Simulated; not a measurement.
# 2H-GdCl2 monolayer in a perpendicular field, part 2 of 3

What dipole does a perpendicular field induce in the 2H-GdCl2 monolayer, and does the gap follow? A positive field points along +c.

Plane-wave DFT, r2SCAN-D4, built-in PAW.

So far. Step 2 (Relaxation): The lattice constant a goes from 3.818 to 3.743 Å.

## 3. Single point, field 0

A sawtooth potential applies the field, turning back in the middle of the vacuum. With the dipole correction the typed value is the field outside the slab. The induced dipole is small, so the SCF threshold is tight.

The cell differs from the one that the last finished run ended in (c 38.574 → 21.497 Å).

input.yaml

```yaml
crystal:
  lattice:
    - [3.7425301267, 0.0, 0.0]
    - [-1.8712650633, 3.2411261641, 0.0]
    - [0.0, 0.0, 21.4970577349]
  atoms:
    - { symbol: Cl, position: [0.3333333333, 0.6666666667, 0.4186619449], spin: 0.01 }
    - { symbol: Gd, position: [0.0, 0.0, 0.5], spin: 7.3 }
    - { symbol: Cl, position: [0.3333333333, 0.6666666667, 0.5813380551], spin: 0.01 }
magnetization:
  spin_polarized: true
kpoints:
  mp_grid: { grid: [12, 12, 1] }
  band_path:
    path: [[0, 0, 0], [0.5, 0, 0], [0.33333333, 0.33333333, 0], [0, 0, 0]]
    npoints: 16
hamiltonian:
  xc: r2scan
  dispersion: d4
scf:
  occupations: { method: fermi_dirac, width: 0.05 }
  convergence: { dr2_threshold: 1.0e-10 }
efield:
  axis: 3
  dipole_correction: true
  ramp_position: 0.97
  ramp_width: 0.06
  amplitude: 0
output:
  dos: { projected: true, e_range: [-6, 5] }
  bader: true
  write_potential: true
  write_density: true
  volumetric_format: npy
  elf: true
```

Command:

```
$ dft run input.yaml --threads 4 --pin off --max-ram 6144MiB --backend cpu --events-out ev --progress --plain --runs-dir out
```

Numbers of over 12 decimals in the logs are rounded to 6 here.

The program printed:

```text
Gd: projections on atomic orbitals take those of the free atom [Kr 4d10] 4f7 5s2 5p6 5d1 6s2, of charge +0.00 (hamiltonian.pseudopotentials.projection_atoms); the dataset's partial waves leave at most 2.5e-4 of an orbital's norm unspanned inside its sphere
[...]
Crystal: 3 atoms, lattice volume = 260.760 Å³
Basis set: ecut = 500 eV, 6595 PW (Γ), exchange–correlation on 120×120×640 points (64 copies of the dense FFT grid, shifted against one another)
Bands: 24, of which v1, the nominal top of the filled ones, is band 16 counted from 1 (15 counted from 0)
Symmetry: 6 space group operations
k-points: 19 of 144 (time reversal used)
[...]
Starting moments: Σ|m| = 7.32 μB on 3 of 3 sites
[...]
SCF iter   1: F=—  HF=-11518.657421 eV  |F-HF|=—  |Δ(HF+E_count)|=         —  Δρ=1.53e-2 (↑8.45e-3 ↓1.53e-2)  dr2=9.99e-1  dr2_τ=2.17e-2  dr2_m=2.19e-1  M=7.557 μB ∫|m|=7.606 μB  β_m=1.00  ethr=3.10e-3  p=0.000 e·Å  D=4.85e-14 V/Å  ΔV_dip=-0.00 eV  dr2_dipole=3.84e-9  V_vac-E_F(+/−)=5.11/5.11 eV  ⟨swp⟩=7.8  Hψ=4740  notcnv=0
[...]
efield: sawtooth ramp at fractional position 0.9700 (set: `efield.ramp_position`, or a place that a band, a saddle search or an elastic batch's reference lends), width 0.0600; the density the first Hamiltonian is built on has a dipole p = 0.000 e·Å; the dipole correction subtracts the counter field D = 4.85e-14 V/Å, which shifts the + side's vacuum level by -0.00 eV against the − side's; the planar-averaged density in the ramp window peaks in size at 4.2e-7 e/Å³
[...]
SCF iter   2: F=—  HF=-11519.422943 eV  |F-HF|=—  |Δ(HF+E_count)|=   7.66e-1  Δρ=7.13e-3 (↑4.69e-3 ↓7.13e-3)  dr2=2.79e-1  dr2_τ=3.29e-3  dr2_m=2.14e-2  M=7.735 μB ∫|m|=7.797 μB  β_m=1.00  ethr=3.10e-3  p=-0.000 e·Å  D=-2.98e-7 V/Å  ΔV_dip=0.00 eV  dr2_dipole=2.76e-10  V_vac-E_F(+/−)=4.68/4.68 eV  ⟨swp⟩=3.0  Hψ=2125  notcnv=0  defer=3  κ⁻¹=1.0e0(r=1)
[...]
SCF iter  17: F=-11520.493572 eV  HF=-11520.493572 eV  |F-HF|=5.28e-11  |Δ(HF+E_count)|=  3.58e-10  Δρ=3.72e-8 (↑2.45e-8 ↓3.72e-8)  dr2=3.57e-12  dr2_τ=1.98e-13  dr2_m=9.58e-13  M=8.000 μB ∫|m|=8.067 μB  ethr=1.00e-12  p=-0.000 e·Å  D=-7.79e-10 V/Å  ΔV_dip=0.00 eV  dr2_dipole=4.85e-18  V_vac-E_F(+/−)=4.19/4.19 eV  ⟨swp⟩=3.8  Hψ=3267  notcnv=0
SCF 1 converged in 17 iterations: F = -11520.493572 eV  dr2 = 3.57e-12
[...]
this state was not tested for a lower state beside it, because the mixer in use, unlike msr1, does not test its closes by its own steps (another_mixer; see scf.mixing.algorithm and scf.lower_state_search)
NSCF: frozen V_eff on 49 k-points
efield: sawtooth ramp at fractional position 0.9700 (kept from the solve that this one continues, or follows in the run), width 0.0600; the density the first Hamiltonian is built on has a dipole p = -0.000 e·Å; the dipole correction subtracts the counter field D = -7.79e-10 V/Å, which shifts the + side's vacuum level by +0.00 eV against the − side's; the planar-averaged density in the ramp window peaks in size at 3.6e-7 e/Å³
SCF converged after 17 iterations
Magnetization: 8.0000 μB (20.0000 up, 12.0000 down)
Absolute magnetization: 8.0652 μB (∫|ρ↑−ρ↓|, with the PAW one-centre terms)
[...]
Per-site moments (μB) at R_I (Å): [(0.011158, 1.146587), (7.300036, 1.146587), (0.011158, 1.146587)]
Free energy (F): -11520.493572 eV
[...]
Internal energy: -11520.493563 eV  (E = F + TS)
E sigma→0 (E₀):  -11520.493568 eV
Entropy (-TS):   -0.000009 eV (-0.003 meV/atom)
Fermi energy:    -0.327537 eV
Dipole field:    D = 0.000000 V/Å  (p = 0.000000 e·Å, saw-weighted, corrected)
Work function:   Φ+ = 4.1851 eV   Φ− = 4.1851 eV
Levels:          The Fermi level and band energies are counted from a zero that moves with the ramp; work functions are not
[...]
--- Band table (eV; the first three rows and the last of 38) ---
  k-point 0 ↑: bands = [... 12 lower, -6.7659, -6.7264, -5.4139, -5.4139, -5.2480, -5.0522, -5.0522, -0.7227, ... 4 higher]
  k-point 1 ↑: bands = [... 12 lower, -6.7367, -6.7345, -5.5741, -5.3936, -5.3395, -5.1074, -5.0692, -0.7918, ... 4 higher]
  k-point 2 ↑: bands = [... 12 lower, -6.7542, -6.6679, -5.9511, -5.5734, -5.3443, -5.2535, -5.1295, -0.9998, ... 4 higher]
  k-point 18 ↓: bands = [... 12 lower, 0.3402, 0.3537, 0.3677, 0.3805, 0.4593, 0.5353, 0.5414, 1.6449, ... 4 higher]
--- Bader charges: 3 sites ---
  site symbol  charge [e]  shift [e]    m [muB]
     0     Cl     -0.7498     0.0000     0.1036
     1     Gd      1.4996     0.0001     7.7929
     2     Cl     -0.7498     0.0000     0.1036
  estimated error of the sums over rays = 2.8e-4 e
```

Run time: 29 s. Hardware: 4 threads of Intel Xeon Platinum 8375C at 2.90GHz (Ice Lake), shared host; peak memory 1.3 GiB; 1.8 min of CPU time.

This step gave:

```yaml
dipole_along_the_normal: 2.62e-9 e·Å
gap_along_the_path: 0.8956 eV
ionisation_energy_upper_face: 4.580 eV
electron_affinity_upper_face: 3.685 eV
gap_the_smaller_of_path_and_mesh: 0.8956 eV
```

Running mean over a fixed 2.6 Å (it still follows the layers) of the planar mean; the ramp of the sawtooth is left out. The electron's electrostatic potential energy less the Fermi level by z:

z (Å), electron's electrostatic potential energy less the Fermi level (eV) and a bar from the least value:
```
      3.0       4.19 ##############################
      3.5       4.19 ##############################
      4.0       4.19 ##############################
      4.5       4.18 ##############################
      5.0       4.18 ##############################
      5.5       4.18 ##############################
      6.0       4.17 ##############################
      6.5       4.12 ##############################
      7.0       3.82 #############################
      7.5       2.50 ##########################
      8.0       0.40 #####################
      8.5      -1.42 #################
      9.0      -3.51 ###########
      9.5      -6.40 #####
     10.0      -8.27 
     10.5      -8.24 
     11.0      -8.24 
     11.5      -8.26 
     12.0      -6.38 #####
     12.5      -3.50 ###########
     13.0      -1.41 #################
     13.5       0.41 #####################
     14.0       2.51 ##########################
     14.5       3.82 #############################
     15.0       4.12 ##############################
     15.5       4.17 ##############################
     16.0       4.18 ##############################
     16.5       4.18 ##############################
     17.0       4.18 ##############################
     17.5       4.19 ##############################
     18.0       4.19 ##############################
     18.5       4.19 ##############################
```

The density of states has structure finer than the step of the table below, so its rows give means over 0.25 eV, whole bins alone (the curve runs from -6 to 2.16 eV). Peaks (eV: height): total -4.980: 24.8, 0.700: 68.1, 0.810: 49.5, 0.860: 56.2; up -5.530: 6.31, -4.980: 9.94, -0.950: 3.65; down -4.980: 14.9, 0.700: 68.1, 0.810: 49.5, 0.860: 56.2.

The density of states by energy, zero at the Fermi level of the run, which the smearing sets inside the gap; means over each step; values in states/eV a cell:

```
energy (eV)   total      up    down
      -5.75    3.41   0.926    2.48
      -5.50    6.44    3.24    3.20
      -5.25    4.86    2.28    2.58
      -5.00    11.9    5.51    6.35
      -4.75    2.32    1.43   0.896
      -4.50       0       0       0
      -4.25       0       0       0
      -4.00       0       0       0
      -3.75       0       0       0
      -3.50       0       0       0
      -3.25       0       0       0
      -3.00       0       0       0
      -2.75       0       0       0
      -2.50       0       0       0
      -2.25       0       0       0
      -2.00       0       0       0
      -1.75       0       0       0
      -1.50       0       0       0
      -1.25  0.0871  0.0871       0
      -1.00    2.36    2.36       0
      -0.75    1.13    1.13       0
      -0.50   0.463   0.463       0
      -0.25       0       0       0
       0.00       0       0       0
       0.25       0       0       0
       0.50    1.95       0    1.95
       0.75    28.0       0    28.0
       1.00    3.54       0    3.54
       1.25    1.58   0.144    1.44
       1.50    2.61   0.857    1.76
       1.75    1.24   0.861   0.377
       2.00    1.04   0.992  0.0436
```

Projected DOS per atom over height of the atomic layer and energy from the Fermi level. Layers: Cl Gd Cl from below.

Ten even steps from '_' (0.0 states/eV) to '@' (13.6 states/eV), each cell a mean:
```
______
__..__
__..__
__@@__
__--__
______
______
______
__..__
______
______
______
______
______
______
______
______
______
______
--__--
..__..
..__..
```
Columns: height of the atomic layer (Å) from 9 to 12.5; rows upwards: energy from the Fermi level (eV) from -5.96 to 2.14.

Projected DOS per atom, spin up over height of the atomic layer and energy from the Fermi level. Layers: Cl Gd Cl from below.

Ten even steps from '_' (0.00 states/eV) to '@' (2.08 states/eV), each cell a mean:
```
__==__
__--__
__..__
______
______
______
______
__::__
__##__
______
______
______
______
______
______
______
______
______
::__::
@@::@@
++::++
::::::
```
Columns: height of the atomic layer (Å) from 9 to 12.5; rows upwards: energy from the Fermi level (eV) from -5.96 to 2.14.

Projected DOS per atom, spin down over height of the atomic layer and energy from the Fermi level. Layers: Cl Gd Cl from below.

Ten even steps from '0' (0.0 states/eV) to '9' (13.6 states/eV), each cell a mean:
```
000
000
010
090
030
000
000
000
000
000
000
000
000
000
000
000
000
000
000
101
101
000
```
Columns: height of the atomic layer (Å) from 9 to 12.5; rows upwards: energy from the Fermi level (eV) from -5.96 to 2.14.

Deep bands are left out, so band numbers here count from the lowest band kept and differ from the log's. The electronic bands at the labelled points (eV, zero at the Fermi level of the run, which the smearing sets inside the gap; # counts the bands kept):

```
  point  up #14  up #15  up #16  up #17  down #7  down #8  down #9  down #10
      Γ   -0.40    1.33    1.33    1.64     0.50     0.81     0.81      0.83
halfway   -0.92    1.84    2.17    2.42     0.59     0.73     0.74      0.75
      M   -1.14    2.69    3.11    3.68     0.68     0.70     0.71      0.74
halfway   -0.85    2.57    3.06    3.54     0.67     0.69     0.70      0.71
      K   -0.49    2.14    3.12    3.34     0.67     0.68     0.70      0.71
halfway   -0.94    1.67    2.65    2.75     0.60     0.71     0.72      0.76
      Γ   -0.40    1.33    1.33    1.64     0.50     0.81     0.81      0.83
```

Spin density in the ca plane at fractional y = 0.667, with atoms of Cl within 0.2 Å of it.

Ten even steps from '0' (-0.01 e/Å³) to '9' (0.11 e/Å³), each cell a mean:
```
00000000000000000001112588521110000000000000
00000000000000000001112599521110000000000000
00000000000000000001112488521110000000000000
00000000000000000000111345311100000000000000
00000000000000000110001122110001100000000000
00000000000000001111000011000011110000000000
00000000000000001121000000000012110000000000
00000000000000001111000111100011110000000000
00000000000000000110001222210001100000000000
00000000000000000000111355311100000000000000
```
Columns run along c (16.0 Å, from fractional 0.09 to 0.83 of the cell), rows up along a (3.7 Å). Atoms in or near the plane, at fractional coordinates: Cl at (0.42, 0.33), Cl at (0.58, 0.33).

Valence density in the ca plane at fractional y = 0.667, with atoms of Cl within 0.2 Å of it. It is the smooth field of the valence electrons, not physical close to the nuclei.

Ten even steps from '0' (0.0 e/Å³) to '9' (1.6 e/Å³), each cell a mean:
```
00000000000000000000000122100000000000000000
00000000000000000000000122100000000000000000
00000000000000000000000122100000000000000000
00000000000000000012221111112221000000000000
00000000000000000147762100125774100000000000
00000000000000000289794100149888300000000000
00000000000000000396395100159359300000000000
00000000000000000279994100149997200000000000
00000000000000000136652100124663100000000000
00000000000000000011211111111211000000000000
```
Columns run along c (16.0 Å, from fractional 0.09 to 0.83 of the cell), rows up along a (3.7 Å). Atoms in or near the plane, at fractional coordinates: Cl at (0.42, 0.33), Cl at (0.58, 0.33).

Electrostatic potential energy in the ca plane at fractional y = 0.667, with atoms of Cl within 0.2 Å of it. With pseudopotentials it is smooth inside the atoms' cores, unlike the true potential.

Ten even steps from '0' (-44 eV) to '9' (4 eV), each cell a mean:
```
99999999999999999999998766789999999999999999
99999999999999999999998766789999999999999999
99999999999999999999998777789999999999999999
99999999999999999998888888888889999999999999
99999999999999999974358888886347999999999999
99999999999999999830016899871003899999999999
99999999999999999720006899860001799999999999
99999999999999999840017899872003899999999999
99999999999999999985568888886557999999999999
99999999999999999999888877888899999999999999
```
Columns run along c (16.0 Å, from fractional 0.09 to 0.83 of the cell; values clipped at the 3rd and 97th percentile), rows up along a (3.7 Å). Atoms in or near the plane, at fractional coordinates: Cl at (0.42, 0.33), Cl at (0.58, 0.33).

The gap is 0.90 eV, with the valence edge 4.58 eV and the conduction edge 3.68 eV under the upper vacuum level. Spin-orbit coupling, left out in this run, matters for the bands of elements this heavy.

## 4. Atoms held, field 0.1 V/Å

Changes to input.yaml since step 3:

```diff
@@ -25,8 +25,6 @@
   dipole_correction: true
-  ramp_position: 0.97
-  ramp_width: 0.06
-  amplitude: 0
+  ramp_position: 0.9405
+  ramp_width: 0.1191
+  amplitude: 0.1
 output:
-  dos: { projected: true, e_range: [-6, 5] }
-  bader: true
   write_potential: true
@@ -34,2 +32 @@
   volumetric_format: npy
-  elf: true
```

The program printed:

```text
[...]
Crystal: 3 atoms, lattice volume = 260.760 Å³
Basis set: ecut = 500 eV, 6595 PW (Γ), exchange–correlation on 120×120×640 points (64 copies of the dense FFT grid, shifted against one another)
Bands: 24, of which v1, the nominal top of the filled ones, is band 16 counted from 1 (15 counted from 0)
Symmetry: 6 space group operations
[...]
k-point 1 ↑: bands = [... 12 lower, -6.7371, -6.7348, -5.5766, -5.3967, -5.3384, -5.1050, -5.0685, -0.7921, ... 4 higher]
  k-point 2 ↑: bands = [... 12 lower, -6.7545, -6.6684, -5.9531, -5.5720, -5.3528, -5.2458, -5.1293, -1.0001, ... 4 higher]
  k-point 18 ↓: bands = [... 12 lower, 0.3398, 0.3533, 0.3674, 0.3801, 0.4589, 0.5349, 0.5410, 1.6445, ... 4 higher]
[key lines of the parts left out:]
SCF converged after 18 iterations
Magnetization: 8.0000 μB (20.0000 up, 12.0000 down)
Free energy (F): -11520.495072 eV
Fermi energy:    -0.327918 eV
Dipole field:    D = 0.020811 V/Å  (p = 0.029990 e·Å, saw-weighted, corrected)
```

Elapsed: 26 s, on 4 threads; peak memory 1.3 GiB.

The dipole is 0.0300 e·Å, and the gap 0.896 eV.

## 5. Atoms held, field -0.1 V/Å

Changes to input.yaml since step 4:

```diff
@@ -27,3 +27,3 @@
   ramp_width: 0.1191
-  amplitude: 0.1
+  amplitude: -0.1
 output:
```

The program printed:

```text
[...]
Crystal: 3 atoms, lattice volume = 260.760 Å³
Basis set: ecut = 500 eV, 6595 PW (Γ), exchange–correlation on 120×120×640 points (64 copies of the dense FFT grid, shifted against one another)
Bands: 24, of which v1, the nominal top of the filled ones, is band 16 counted from 1 (15 counted from 0)
Symmetry: 6 space group operations
[...]
k-point 1 ↑: bands = [... 12 lower, -6.7369, -6.7347, -5.5765, -5.3966, -5.3382, -5.1049, -5.0683, -0.7920, ... 4 higher]
  k-point 2 ↑: bands = [... 12 lower, -6.7544, -6.6682, -5.9529, -5.5719, -5.3526, -5.2456, -5.1291, -1.0000, ... 4 higher]
  k-point 18 ↓: bands = [... 12 lower, 0.3400, 0.3535, 0.3676, 0.3803, 0.4591, 0.5351, 0.5412, 1.6447, ... 4 higher]
[key lines of the parts left out:]
SCF converged after 18 iterations
Magnetization: 8.0000 μB (20.0000 up, 12.0000 down)
Free energy (F): -11520.495072 eV
Fermi energy:    -0.327748 eV
Dipole field:    D = -0.020811 V/Å  (p = -0.029990 e·Å, saw-weighted, corrected)
```

It took 26 s on 4 threads; peak memory 1.3 GiB; 95 s of CPU time.

The dipole is -0.0300 e·Å, and the gap 0.896 eV.

## 6. Atoms held, field 0.2 V/Å

Changes to input.yaml since step 5:

```diff
@@ -27,3 +27,3 @@
   ramp_width: 0.1191
-  amplitude: -0.1
+  amplitude: 0.2
 output:
```

The program printed:

```text
[...]
Crystal: 3 atoms, lattice volume = 260.760 Å³
Basis set: ecut = 500 eV, 6595 PW (Γ), exchange–correlation on 120×120×640 points (64 copies of the dense FFT grid, shifted against one another)
Bands: 24, of which v1, the nominal top of the filled ones, is band 16 counted from 1 (15 counted from 0)
Symmetry: 6 space group operations
[...]
k-point 1 ↑: bands = [... 12 lower, -6.7380, -6.7357, -5.5838, -5.4055, -5.3351, -5.0981, -5.0661, -0.7931, ... 4 higher]
  k-point 2 ↑: bands = [... 12 lower, -6.7554, -6.6696, -5.9588, -5.5680, -5.3727, -5.2276, -5.1285, -1.0010, ... 4 higher]
  k-point 18 ↓: bands = [... 12 lower, 0.3389, 0.3522, 0.3668, 0.3792, 0.4580, 0.5341, 0.5401, 1.6435, ... 4 higher]
[key lines of the parts left out:]
SCF converged after 18 iterations
Magnetization: 8.0000 μB (20.0000 up, 12.0000 down)
Free energy (F): -11520.499571 eV
Fermi energy:    -0.328898 eV
Dipole field:    D = 0.041628 V/Å  (p = 0.059988 e·Å, saw-weighted, corrected)
```

It took 25 s on 4 threads; peak memory 1.3 GiB.

The dipole is 0.0600 e·Å, and the gap 0.896 eV.

## 7. Atoms held, field -0.2 V/Å

Changes to input.yaml since step 6:

```diff
@@ -27,3 +27,3 @@
   ramp_width: 0.1191
-  amplitude: 0.2
+  amplitude: -0.2
 output:
```

The program printed:

```text
[...]
Crystal: 3 atoms, lattice volume = 260.760 Å³
Basis set: ecut = 500 eV, 6595 PW (Γ), exchange–correlation on 120×120×640 points (64 copies of the dense FFT grid, shifted against one another)
Bands: 24, of which v1, the nominal top of the filled ones, is band 16 counted from 1 (15 counted from 0)
Symmetry: 6 space group operations
[...]
k-point 1 ↑: bands = [... 12 lower, -6.7377, -6.7353, -5.5834, -5.4052, -5.3348, -5.0977, -5.0658, -0.7928, ... 4 higher]
  k-point 2 ↑: bands = [... 12 lower, -6.7551, -6.6692, -5.9584, -5.5677, -5.3724, -5.2273, -5.1282, -1.0007, ... 4 higher]
  k-point 18 ↓: bands = [... 12 lower, 0.3392, 0.3525, 0.3671, 0.3796, 0.4584, 0.5344, 0.5405, 1.6438, ... 4 higher]
[key lines of the parts left out:]
SCF converged after 18 iterations
Magnetization: 8.0000 μB (20.0000 up, 12.0000 down)
Free energy (F): -11520.499571 eV
Fermi energy:    -0.328558 eV
Dipole field:    D = -0.041628 V/Å  (p = -0.059988 e·Å, saw-weighted, corrected)
```

Wall time 26 s (4 threads); peak memory 1.3 GiB; 1.7 min of CPU time.

The dipole is -0.0600 e·Å, and the gap 0.896 eV.

[end of part 2 of 3]

[Logs are printed without paths, hosts, clocks, repeated set-up lines and the standing remarks that a program may print on its own settings, such as how far it seeks lower states.]

[Hosts, paths, dates, database ids (printed as entryN), source tags and the programs' standing remarks are cut or masked in the printed files.]

[Maps of the electrostatic potential energy from the program leave out the sawtooth potential of an applied field or a dipole correction, so their vacuum need not be flat; planar profiles and work functions include it.]
